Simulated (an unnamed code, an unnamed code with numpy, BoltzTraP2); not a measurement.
# ZnPbO2 (invented, CuAu-ordered zincblende type): band edges, effective masses and transport, part 2 of 3

How do electrons and holes move in ZnPbO2 (invented, CuAu-ordered zincblende type)? Find the band edges, their curvature and the transport coefficients against doping.

unnamed code; DFT PBE, scalar-relativistic, plane waves, PAW.

So far, gap on the ground-state mesh (eV): step 3 (rough relaxation) 0.561; step 4 (relaxing the structure) 0.551; step 5 (tighter thresholds) 0.551. The relaxed cell has a = 3.596, c = 5.136 Å (conventional setting).

## Step 6: Band mesh and path

A mesh of 16×16×12 points at fixed density shows where the extrema lie and feeds the interpolation.

The input, input.yaml:

```yaml
crystal:
  lattice:
    - [3.5960496626, 0.0, 0.0]
    - [0.0, 3.5960496626, 0.0]
    - [0.0, 0.0, 5.1355589711]
  atoms:
    - { symbol: Zn, position: [0.0, 0.0, 0.0] }
    - { symbol: Pb, position: [0.5, 0.5, 0.5] }
    - { symbol: O, position: [0.0, 0.5, 0.1876840377] }
    - { symbol: O, position: [0.5, 0.0, 0.8123159623] }
kpoints:
  mp_grid: { grid: [10, 10, 8] }
  band_path:
    path:
      - [[0.0, 0.0, 0.0], [0.0, 0.5, 0.0], [0.5, 0.5, 0.0], [0.0, 0.0, 0.0], [0.0, 0.0, 0.5], [0.0, 0.5, 0.5], [0.5, 0.5, 0.5], [0.0, 0.0, 0.5]]
      - [[0.0, 0.5, 0.0], [0.0, 0.5, 0.5]]
      - [[0.5, 0.5, 0.0], [0.5, 0.5, 0.5]]
    npoints: 8
hamiltonian:
  xc: pbe
scf:
  occupations: { method: gaussian, width: 0.01 }
  n_extra_bands: 10
output:
  eigenvalues: true
  boltztrap: { nscf_kmesh: [16, 16, 12] }
checkpoint:
  read: start.run
  write: ck
  compress: false
  write_wavefunctions: false
  write_every: 100000
```

Launch:

```
> dft run input.yaml --threads 2 --pin off --max-ram 5120MiB --backend cpu --events-out ev --progress --plain --runs-dir out
```

Numbers of over 12 decimals in the logs are rounded to 6 here.

Output:

```text
Warning: checkpoint.read: basis.xc_grid differs: saved 2, current 1 (points along each axis for each point of the dense box; where the key is left out runs that use forces, runs that use the stress, dielectric runs by a finite field, finite-displacement phonons, runs of phonons.displacement_patterns under a GGA or a meta-GGA, phonons by method: dfpt, dielectric runs by the response, runs on support functions, runs on [...]
[...]
Crystal: 4 atoms, lattice volume = 66.411 Å³
Basis set: ecut = 420 eV, 1281 PW (Γ)
Bands: 29, of which v1, the nominal top of the filled ones, is band 19 counted from 1 (18 counted from 0)
Symmetry: 8 space group operations
[...]
k-points: 105 of 800 (time reversal used)
[...]
SCF iter   2: F=-16359.635247 eV  HF=-16359.635247 eV  |F-HF|=1.11e-10  |Δ(HF+E_count)|=   1.68e-8  Δρ=7.26e-7  dr2=3.01e-10  ethr=2.00e-12  ⟨swp⟩=6.1  Hψ=12033  notcnv=0
SCF 1 converged in 2 iterations: F = -16359.635247 eV  dr2 = 3.01e-10
[...]
NSCF: frozen V_eff on 75 k-points
[...]
SCF converged after 2 iterations
Free energy (F): -16359.635247 eV
[...]
Internal energy: -16359.635247 eV  (E = F + TS)
E sigma→0 (E₀):  -16359.635247 eV
Fermi energy:    8.520539 eV
[...]
--- Band table (eV; the first three rows and the last of 105) ---
  k-point 0: bands = [... 15 lower, 5.2181, 6.1443, 6.5315, 6.5315, 10.4991, 11.7521, 14.1042, 14.1042, ... 6 higher]
  k-point 1: bands = [... 15 lower, 5.0974, 6.3596, 6.4807, 6.4807, 10.2920, 11.9270, 14.0912, 14.0912, ... 6 higher]
  k-point 2: bands = [... 15 lower, 4.9690, 6.3430, 6.3430, 6.8429, 9.8031, 12.3333, 14.0610, 14.0610, ... 6 higher]
  k-point 104: bands = [... 15 lower, 4.1751, 4.6763, 5.1692, 8.2452, 10.6813, 10.6813, 13.9108, 15.0272, ... 6 higher]
```

It took 17 s on 2 threads of Intel Xeon 6975P-C (Granite Rapids), shared host; peak memory 0.57 GiB; 33 s of CPU time.

This step gave:

| Quantity | Value |
| --- | --- |
| gap on the ground-state mesh | 0.5508 eV |

Electronic bands along the path, in eV, zero at the Fermi level of the run; v1 is the highest filled band, c1 the lowest empty one:

```tsv
point	v4	v3	v2	v1	c1	c2	c3	c4
Γ	-3.30	-2.38	-1.99	-1.99	1.98	3.23	5.58	5.58
halfway	-3.35	-2.61	-2.14	-1.39	2.04	2.93	5.02	6.01
X	-3.49	-2.70	-2.57	-0.80	1.20	4.30	4.38	6.50
halfway	-3.71	-3.21	-3.13	-0.74	0.99	2.69	5.62	5.74
M	-3.88	-3.63	-3.15	-0.74	0.77	0.77	5.61	6.69
halfway	-3.90	-2.88	-2.57	-1.03	2.09	2.55	5.04	5.55
Γ	-3.30	-2.38	-1.99	-1.99	1.98	3.23	5.58	5.58
halfway	-3.55	-2.18	-2.18	-1.68	1.28	3.81	5.54	5.54
Z	-3.30	-2.44	-2.44	-0.70	0.28	4.69	5.50	5.50
halfway	-3.05	-2.85	-2.44	-1.03	1.41	2.50	5.76	5.81
R	-2.69	-2.55	-2.40	-2.01	0.65	4.09	4.16	6.20
halfway	-3.76	-3.30	-2.58	-0.93	1.53	3.31	4.66	5.50
A	-4.34	-3.84	-3.35	-0.28	2.16	2.16	5.39	6.51
halfway	-3.69	-2.93	-2.46	-0.99	2.79	2.83	3.13	6.37
Z	-3.30	-2.44	-2.44	-0.70	0.28	4.69	5.50	5.50
jump to X	-3.49	-2.70	-2.57	-0.80	1.20	4.30	4.38	6.50
halfway	-2.91	-2.70	-2.56	-1.27	0.96	4.17	4.22	6.35
R	-2.69	-2.55	-2.40	-2.01	0.65	4.09	4.16	6.20
jump to M	-3.88	-3.63	-3.15	-0.74	0.77	0.77	5.61	6.69
halfway	-4.12	-3.76	-3.25	-0.49	1.41	1.41	5.49	6.62
A	-4.34	-3.84	-3.35	-0.28	2.16	2.16	5.39	6.51
```

The electronic bands as a text plot (rows in eV, shown from -5.9 to 5.3 only):

```
    5.0 | ++++   +       ++++          +     +   +     +
    4.6 |     +++                 ++    +  ++           +
    4.1 |     +++                +       ++       +  ++++++++
    3.6 |    +   +             ++   +   +  +        +++
    3.2 |++                 +++      + +    +      ++
    2.7 |  ++     +      +++          +      +    ++
    2.2 |++++           +++ ++                ++++              +
    1.8 |          +    +     ++             +      +          +
    1.3 |    +++++     +        +    ++    ++        ++ ++    +
    0.8 |         +++++          +  +  ++++               ++++
    0.4 |                         ++                   +
   -0.1 |                                     **                *
   -0.6 |      *********           **        *  **     *     ***
   -1.0 |    **         ***      **  **    **     ***** ***
   -1.5 |  **              **   *      *  *                *
   -2.0 |****               *****       **                  *
   -2.4 |*******         ******  ************     ***********
   -2.9 |    ******    ****          ******* *   * **** *****
   -3.4 |****************    **********   *** ***** ****** * ****
   -3.8 |****     *******************      ****** ***  *  *  ****
   -4.3 | ** ******     ****         *       ****** *** **     **
   -4.8 |   *           ***                        *
   -5.2 |    *******   *              *          **     **
   -5.7 |           ***                **********         *******
         Γ     X     M        Γ   Z      R     A       Z|X R|M  A
```

The path shows an indirect gap of 0.55 eV (valence top at A, conduction bottom at Z). The least direct gap is 0.97 eV.

## Step 7: Curvature at the band edges

The curvature is taken from levels at small steps around each extremum, in 13 directions and at two step lengths.

input.yaml, the sections that differ from step 6:

```yaml
kpoints:
  mp_grid: { grid: [10, 10, 8] }
output:
  eigenvalues: true
  eigenstates:
    kpoints:
      - [0.0, 0.0, -0.5]
      - [0.004578633, 0.0, -0.5]
      - [0.0, 0.004578633, -0.5]
      - [0.0, 0.0, -0.493461203]
      - [0.003237582, 0.003237582, -0.5]
      - [0.003237582, -0.003237582, -0.5]
      - [0.003237582, 0.0, -0.495376372]
      - [0.003237582, 0.0, -0.504623628]
      [... 257 more points cut here ...]
# crystal, hamiltonian, scf, checkpoint: as in step 6
```

Output:

```text
[...]
Crystal: 4 atoms, lattice volume = 66.411 Å³
Basis set: ecut = 420 eV, 1281 PW (Γ)
Bands: 29, of which v1, the nominal top of the filled ones, is band 19 counted from 1 (18 counted from 0)
Symmetry: 8 space group operations
[...]
k-points: 105 of 800 (time reversal used)
[...]
SCF iter   2: F=-16359.635247 eV  HF=-16359.635247 eV  |F-HF|=1.11e-10  |Δ(HF+E_count)|=   1.68e-8  Δρ=7.26e-7  dr2=3.01e-10  ethr=2.00e-12  ⟨swp⟩=6.1  Hψ=12033  notcnv=0
SCF 1 converged in 2 iterations: F = -16359.635247 eV  dr2 = 3.01e-10
[...]
SCF converged after 2 iterations
Free energy (F): -16359.635247 eV
[...]
Internal energy: -16359.635247 eV  (E = F + TS)
E sigma→0 (E₀):  -16359.635247 eV
Fermi energy:    8.520539 eV
[...]
--- Band table (eV; the first three rows and the last of 105) ---
  k-point 0: bands = [... 15 lower, 5.2181, 6.1443, 6.5315, 6.5315, 10.4991, 11.7521, 14.1042, 14.1042, ... 6 higher]
  k-point 1: bands = [... 15 lower, 5.0974, 6.3596, 6.4807, 6.4807, 10.2920, 11.9270, 14.0912, 14.0912, ... 6 higher]
  k-point 2: bands = [... 15 lower, 4.9690, 6.3430, 6.3430, 6.8429, 9.8031, 12.3333, 14.0610, 14.0610, ... 6 higher]
  k-point 104: bands = [... 15 lower, 4.1751, 4.6763, 5.1692, 8.2452, 10.6813, 10.6813, 13.9108, 15.0272, ... 6 higher]
```

Elapsed: 13 s, on 2 threads; peak memory 0.55 GiB; 25 s of CPU time.

Numbers from this step:

```yaml
gap: 0.5508 eV
least_direct_gap_at_the_extrema: 0.9724 eV
```

Principal masses from central differences at 0.008 and 0.03 1/Å; none where several bands meet, where no mass tensor could be fitted or where the gap at the point is too small for a parabola. Band extrema:

```tsv
band	point	k1	k2	k3	valleys in the zone	degeneracy	E - E_VBM (eV)	direct gap there (eV)	m1 (m_e)	m2 (m_e)	m3 (m_e)	DOS mass of one valley (m_e)	conductivity mass (m_e)	non-parabolicity (1/eV)
conduction	Z	0	0	-0.5	1	1	0.5508	0.9724	0.153	0.354	0.354	0.268	0.246	-
conduction	R	0	-0.5	-0.5	2	1	0.9257	2.658	0.529	0.583	0.858	0.642	0.629	-
conduction	M	-0.5	-0.5	0	1	2	1.046	1.509	-	-	-	-	-	-
valence	A	-0.5	-0.5	-0.5	1	1	0	2.436	0.914	0.914	1.48	1.07	1.05	-
valence	Z	0	0	-0.5	1	1	-0.4217	0.9724	0.155	3.08	3.08	1.14	0.422	-
```

Cartesian directions of the cell. Directional masses, by row:

```tsv
band	point	branch from the edge	offset from the edge (eV)	m along 100 (m_e)	m along 010 (m_e)	m along 001 (m_e)	m along 110 (m_e)	m along 101 (m_e)	m along 011 (m_e)	m along 111 (m_e)
conduction	Z	1	0	0.354	0.354	0.153	0.354	0.214	0.214	0.246
conduction	R	1	0	0.523	0.57	0.829	0.554	0.654	0.702	0.637
conduction	M	1	0	2.76	2.76	0.47	0.793	0.806	0.806	0.647
conduction	M	2	0	0.317	0.317	0.47	0.442	0.385	0.385	0.457
valence	A	1	0	0.917	0.917	1.48	0.911	1.13	1.13	1.05
valence	Z	1	0	3.24	3.24	0.156	3.25	0.295	0.295	0.418
```

Band alignment, in eV, zero at the valence-band maximum:

```tsv
	energy (eV)
conduction Z	0.55
conduction R	0.93
conduction M	1.05
conduction M	1.05
valence A	0.00
valence Z	-0.42
```

The refined gap is 0.551 eV, within a few meV of the value on the ground-state mesh. Spin–orbit coupling is left out, and with these heavy atoms it can move the edges and change the masses.

## Step 8: Boltzmann transport at constant relaxation time

The bands are interpolated by star functions and summed on a fine mesh. With rigid bands and one relaxation time τ, the Seebeck coefficient is free of τ and the conductivities scale with it.

This step: DFT PBE, scalar-relativistic, plane waves, PAW (unnamed code with numpy post-processing).

Numbers from this step:

```yaml
hole_density_of_states_mass_at_300_k: 1.09 m_e, all valleys
electron_density_of_states_mass_at_300_k: 0.273 m_e, all valleys; rough where light
gap_used: 0.5508 eV
```

Rigid bands, constant relaxation time; rows that the mesh does not resolve are left out; y agrees with x. Transport, by row, the first 40 of 47 rows:

```tsv
T (K)	doping (cm^-3, + holes)	mu - E_VBM (eV)	S x (uV/K)	S z (uV/K)	sigma/tau x (1/(Ω m s))	sigma/tau z (1/(Ω m s))	kappa_e/tau x (W/(m K s))	kappa_e/tau z (W/(m K s))	S² sigma/tau x (W/(m K² s))	S² sigma/tau z (W/(m K² s))	R_H, B along z (cm³/C)	Lorenz number (1e-8 V²/K²)	conductivity mass (m_e)	minority/majority carriers	mean S with tau ~ 1/DOS (uV/K)
300	-1.00e21	1.116	-47.4	-37.8	4.88e19	5.27e19	3.60e14	3.92e14	1.09e11	7.53e10	-0.00606	2.47	0.562	5.10e-21	0.8
300	-3.00e20	0.9694	-51.6	-33.7	1.77e19	2.54e19	1.41e14	1.96e14	4.70e10	2.89e10	-0.0208	2.63	0.417	4.90e-18	40.1
300	-1.00e20	0.8046	-45.1	-38.2	6.77e18	1.23e19	4.91e13	8.69e13	1.38e10	1.79e10	-0.0622	2.39	0.328	8.60e-15	-14.7
300	-3.00e19	0.6681	-87.2	-81.4	2.14e18	4.35e18	1.44e13	2.82e13	1.63e10	2.88e10	-0.208	2.2	0.293	5.70e-12	-53.6
300	-3.00e18	0.5534	-238.4	-234.9	2.27e17	4.81e17	1.33e12	2.72e12	1.29e10	2.65e10	-2.09	1.91	0.271	4.80e-9	-189.2
300	-1.00e18	0.5203	-328.4	-324.9	7.62e16	1.62e17	4.35e11	8.94e11	8.22e9	1.71e10	-6.27	1.87	0.269	5.20e-8	-275.5
300	-1.00e17	0.4585	-524.6	-521.2	7.65e15	1.63e16	4.32e10	8.88e10	2.10e9	4.42e9	-62.8	1.85	0.268	5.60e-6	-469.7
300	1.00e17	0.146	701.3	699	2.96e15	1.83e15	1.63e10	9.98e9	1.46e9	8.93e8	62.4	1.83	1.09	5.70e-6	651.6
300	1.00e18	0.0862	503.1	500.9	2.96e16	1.83e16	1.63e11	9.85e10	7.50e9	4.58e9	6.24	1.82	1.09	5.60e-8	454
300	3.00e18	0.0572	409	406.8	8.88e16	5.47e16	4.89e11	2.96e11	1.49e10	9.06e9	2.08	1.83	1.09	6.10e-9	360.3
300	1.00e19	0.0239	307.2	305.1	2.95e17	1.82e17	1.65e12	9.93e11	2.79e10	1.69e10	0.624	1.85	1.09	5.00e-10	259.6
300	3.00e19	-0.0106	217.8	215.9	8.80e17	5.40e17	5.04e12	3.03e12	4.18e10	2.52e10	0.208	1.9	1.1	4.40e-11	172.8
300	1.00e20	-0.0619	130.9	128.5	2.87e18	1.75e18	1.76e13	1.04e13	4.91e10	2.88e10	0.0625	2.03	1.13	1.80e-12	91.6
300	3.00e20	-0.1393	71.9	67.3	8.09e18	4.80e18	5.41e13	3.09e13	4.18e10	2.17e10	0.0209	2.21	1.21	3.00e-14	39
300	1.00e21	-0.2882	34.9	21	2.23e19	1.13e19	1.59e14	7.59e13	2.72e10	4.99e9	0.0063	2.35	1.51	2.90e-17	-0.4
600	-1.00e21	1.097	-90	-69.1	4.76e19	5.12e19	7.29e14	7.65e14	3.86e11	2.44e11	-0.00606	2.53	0.577	5.20e-11	19.1
600	-3.00e20	0.9392	-101.3	-70.9	1.71e19	2.41e19	3.08e14	3.95e14	1.76e11	1.21e11	-0.0209	2.89	0.435	3.70e-9	35.7
600	-1.00e20	0.7853	-103.2	-83.7	6.57e18	1.15e19	1.10e14	1.65e14	6.99e10	8.04e10	-0.0625	2.6	0.344	2.20e-7	-28.2
600	-3.00e19	0.6465	-158.9	-145.8	2.09e18	4.06e18	2.92e13	4.94e13	5.28e10	8.63e10	-0.208	2.18	0.307	1.10e-5	-100.4
600	-1.00e19	0.5618	-236.8	-225.9	7.15e17	1.43e18	9.30e12	1.62e13	4.01e10	7.29e10	-0.626	2.03	0.296	1.60e-4	-177.8
600	-3.00e18	0.4891	-332.8	-323.4	2.17e17	4.39e17	2.93e12	4.93e12	2.41e10	4.59e10	-2.08	2.06	0.291	0.0022	-273.4
600	-1.00e18	0.4302	-414.8	-412.1	7.45e16	1.50e17	1.55e12	2.00e12	1.28e10	2.55e10	-6.03	2.84	0.288	0.02	-363.3
600	-1.00e17	0.346	-341.7	-480.1	1.78e16	3.20e16	2.88e12	2.10e12	2.08e9	7.37e9	-19.7	19.4	-	0.51	-482.1
600	1.00e17	0.3115	-45	-371.4	1.33e16	1.90e16	3.73e12	3.17e12	27000000	2.61e9	-14	38.8	-	0.51	-489.5
600	1.00e18	0.2285	523.7	376.9	2.97e16	1.99e16	1.93e12	3.03e12	8.14e9	2.83e9	4.76	14.5	1.09	0.021	34
600	3.00e18	0.1722	492.6	466	8.33e16	5.05e16	1.48e12	1.62e12	2.02e10	1.10e10	2.04	3.51	1.17	0.0024	354
600	1.00e19	0.1087	397.5	388.6	2.75e17	1.64e17	3.18e12	1.99e12	4.35e10	2.48e10	0.629	1.95	1.18	2.10e-4	333.4
600	3.00e19	0.0479	305.6	298	8.20e17	4.87e17	9.12e12	5.09e12	7.66e10	4.33e10	0.21	1.83	1.19	2.20e-5	249.1
600	1.00e20	-0.0278	209	200.7	2.68e18	1.58e18	3.06e13	1.68e13	1.17e11	6.34e10	0.0633	1.88	1.22	1.50e-6	154.2
600	3.00e20	-0.1191	132.1	121.6	7.57e18	4.31e18	9.28e13	5.06e13	1.32e11	6.38e10	0.0212	2.02	1.3	8.50e-8	77.4
600	1.00e21	-0.267	74.7	66.1	2.07e19	1.04e19	2.87e14	1.74e14	1.15e11	4.53e10	0.00658	2.41	1.63	1.50e-9	7.7
900	-1.00e21	1.067	-128	-95.8	4.60e19	4.84e19	1.07e15	1.06e15	7.52e11	4.44e11	-0.00604	2.53	0.603	1.90e-7	30.3
900	-3.00e20	0.8945	-152.4	-110.5	1.63e19	2.20e19	4.63e14	5.43e14	3.78e11	2.69e11	-0.021	2.99	0.465	5.70e-6	11.2
900	-1.00e20	0.7431	-173.6	-137.4	6.15e18	1.00e19	1.80e14	2.28e14	1.85e11	1.89e11	-0.0633	2.93	0.379	1.20e-4	-54.1
900	-3.00e19	0.6018	-234	-205.7	1.98e18	3.55e18	5.49e13	7.23e13	1.08e11	1.50e11	-0.21	2.69	0.339	0.0025	-138.3
900	-1.00e19	0.5003	-303.4	-284.3	6.97e17	1.28e18	2.47e13	2.82e13	6.41e10	1.04e11	-0.6	3.22	0.325	0.027	-221.5
900	-3.00e18	0.4169	-318.7	-345.3	2.77e17	4.94e17	2.56e13	2.00e13	2.82e10	5.88e10	-1.39	7.56	-	0.21	-298.6
900	-1.00e18	0.3775	-253.2	-348.5	1.91e17	3.16e17	3.23e13	2.31e13	1.22e10	3.84e10	-1.71	13.9	-	0.57	-330.1
900	-1.00e17	0.3578	-185.8	-333.3	1.66e17	2.56e17	3.60e13	2.61e13	5.72e9	2.85e10	-1.68	18.5	-	0.95	-341.8
900	1.00e17	0.3533	-167.2	-327.6	1.62e17	2.45e17	3.67e13	2.69e13	4.52e9	2.63e10	-1.65	19.6	-	0.95	-343.9
```

Mean of the diagonal. Table of Seebeck coefficient by p-type doping:

```tsv
p-type doping (cm^-3)	300 K (μV/K)	600 K (μV/K)	900 K (μV/K)
1.0e17	700	-154	-221
1.0e18	502	475	-144
3.0e18	408	484	44.4
1.0e19	306	394	328
3.0e19	217	303	348
1.0e20	130	206	265
3.0e20	70.4	129	185
1.0e21	30.3	71.8	123
```

The density of states has structure finer than the step of the table below, so its rows give means over 0.1 eV, whole bins alone (the curve runs from -1.5 to 2.04 eV). Peaks (eV: height): -0.72: 3.13, -0.48: 3.07, 1.44: 2.04.

Table of density of states by energy, zero at the valence-band maximum; means over each step:

energy (eV), density of states (states/eV/cell) and a bar:
```
     -1.4       0.42 #####
     -1.3       0.60 ######
     -1.2       0.87 #########
     -1.1       1.40 ###############
     -1.0       1.78 ###################
     -0.9       2.11 #######################
     -0.8       2.54 ###########################
     -0.7       2.80 ##############################
     -0.6       2.52 ###########################
     -0.5       2.56 ###########################
     -0.4       0.86 #########
     -0.3       0.44 #####
     -0.2       0.29 ###
     -0.1       0.17 ##
      0.0       0.04 
      0.1       0.00 
      0.2       0.00 
      0.3       0.00 
      0.4       0.00 
      0.5       0.00 
      0.6       0.01 
      0.7       0.03 
      0.8       0.04 
      0.9       0.07 #
      1.0       0.21 ##
      1.1       0.46 #####
      1.2       0.75 ########
      1.3       1.12 ############
      1.4       1.85 ####################
      1.5       1.82 ####################
      1.6       1.62 #################
      1.7       1.60 #################
      1.8       1.55 #################
      1.9       1.49 ################
```

The hot, lightly doped rows show conduction by both carriers. Its onset is set by the gap, which a semilocal level does not get right.

Settings: bands on 16×16×12 points, 1973 star functions (5 a point), sums on 90×90×63; no shift of the gap.

The thermal density-of-states mass of electrons, 0.27 mₑ, agrees with 0.27 mₑ from the curvature and the valley count.

(Part 2 of 3 ends here.)

[Launcher and loader lines and one remark on files are left out of these logs.]

[Logs are printed without paths, hosts, clocks, repeated set-up lines and the standing remarks that a program may print on its own settings, such as how far it seeks lower states.]

[Hosts, paths, dates, database ids (printed as entryN), source tags and the programs' standing remarks are cut or masked in the printed files.]
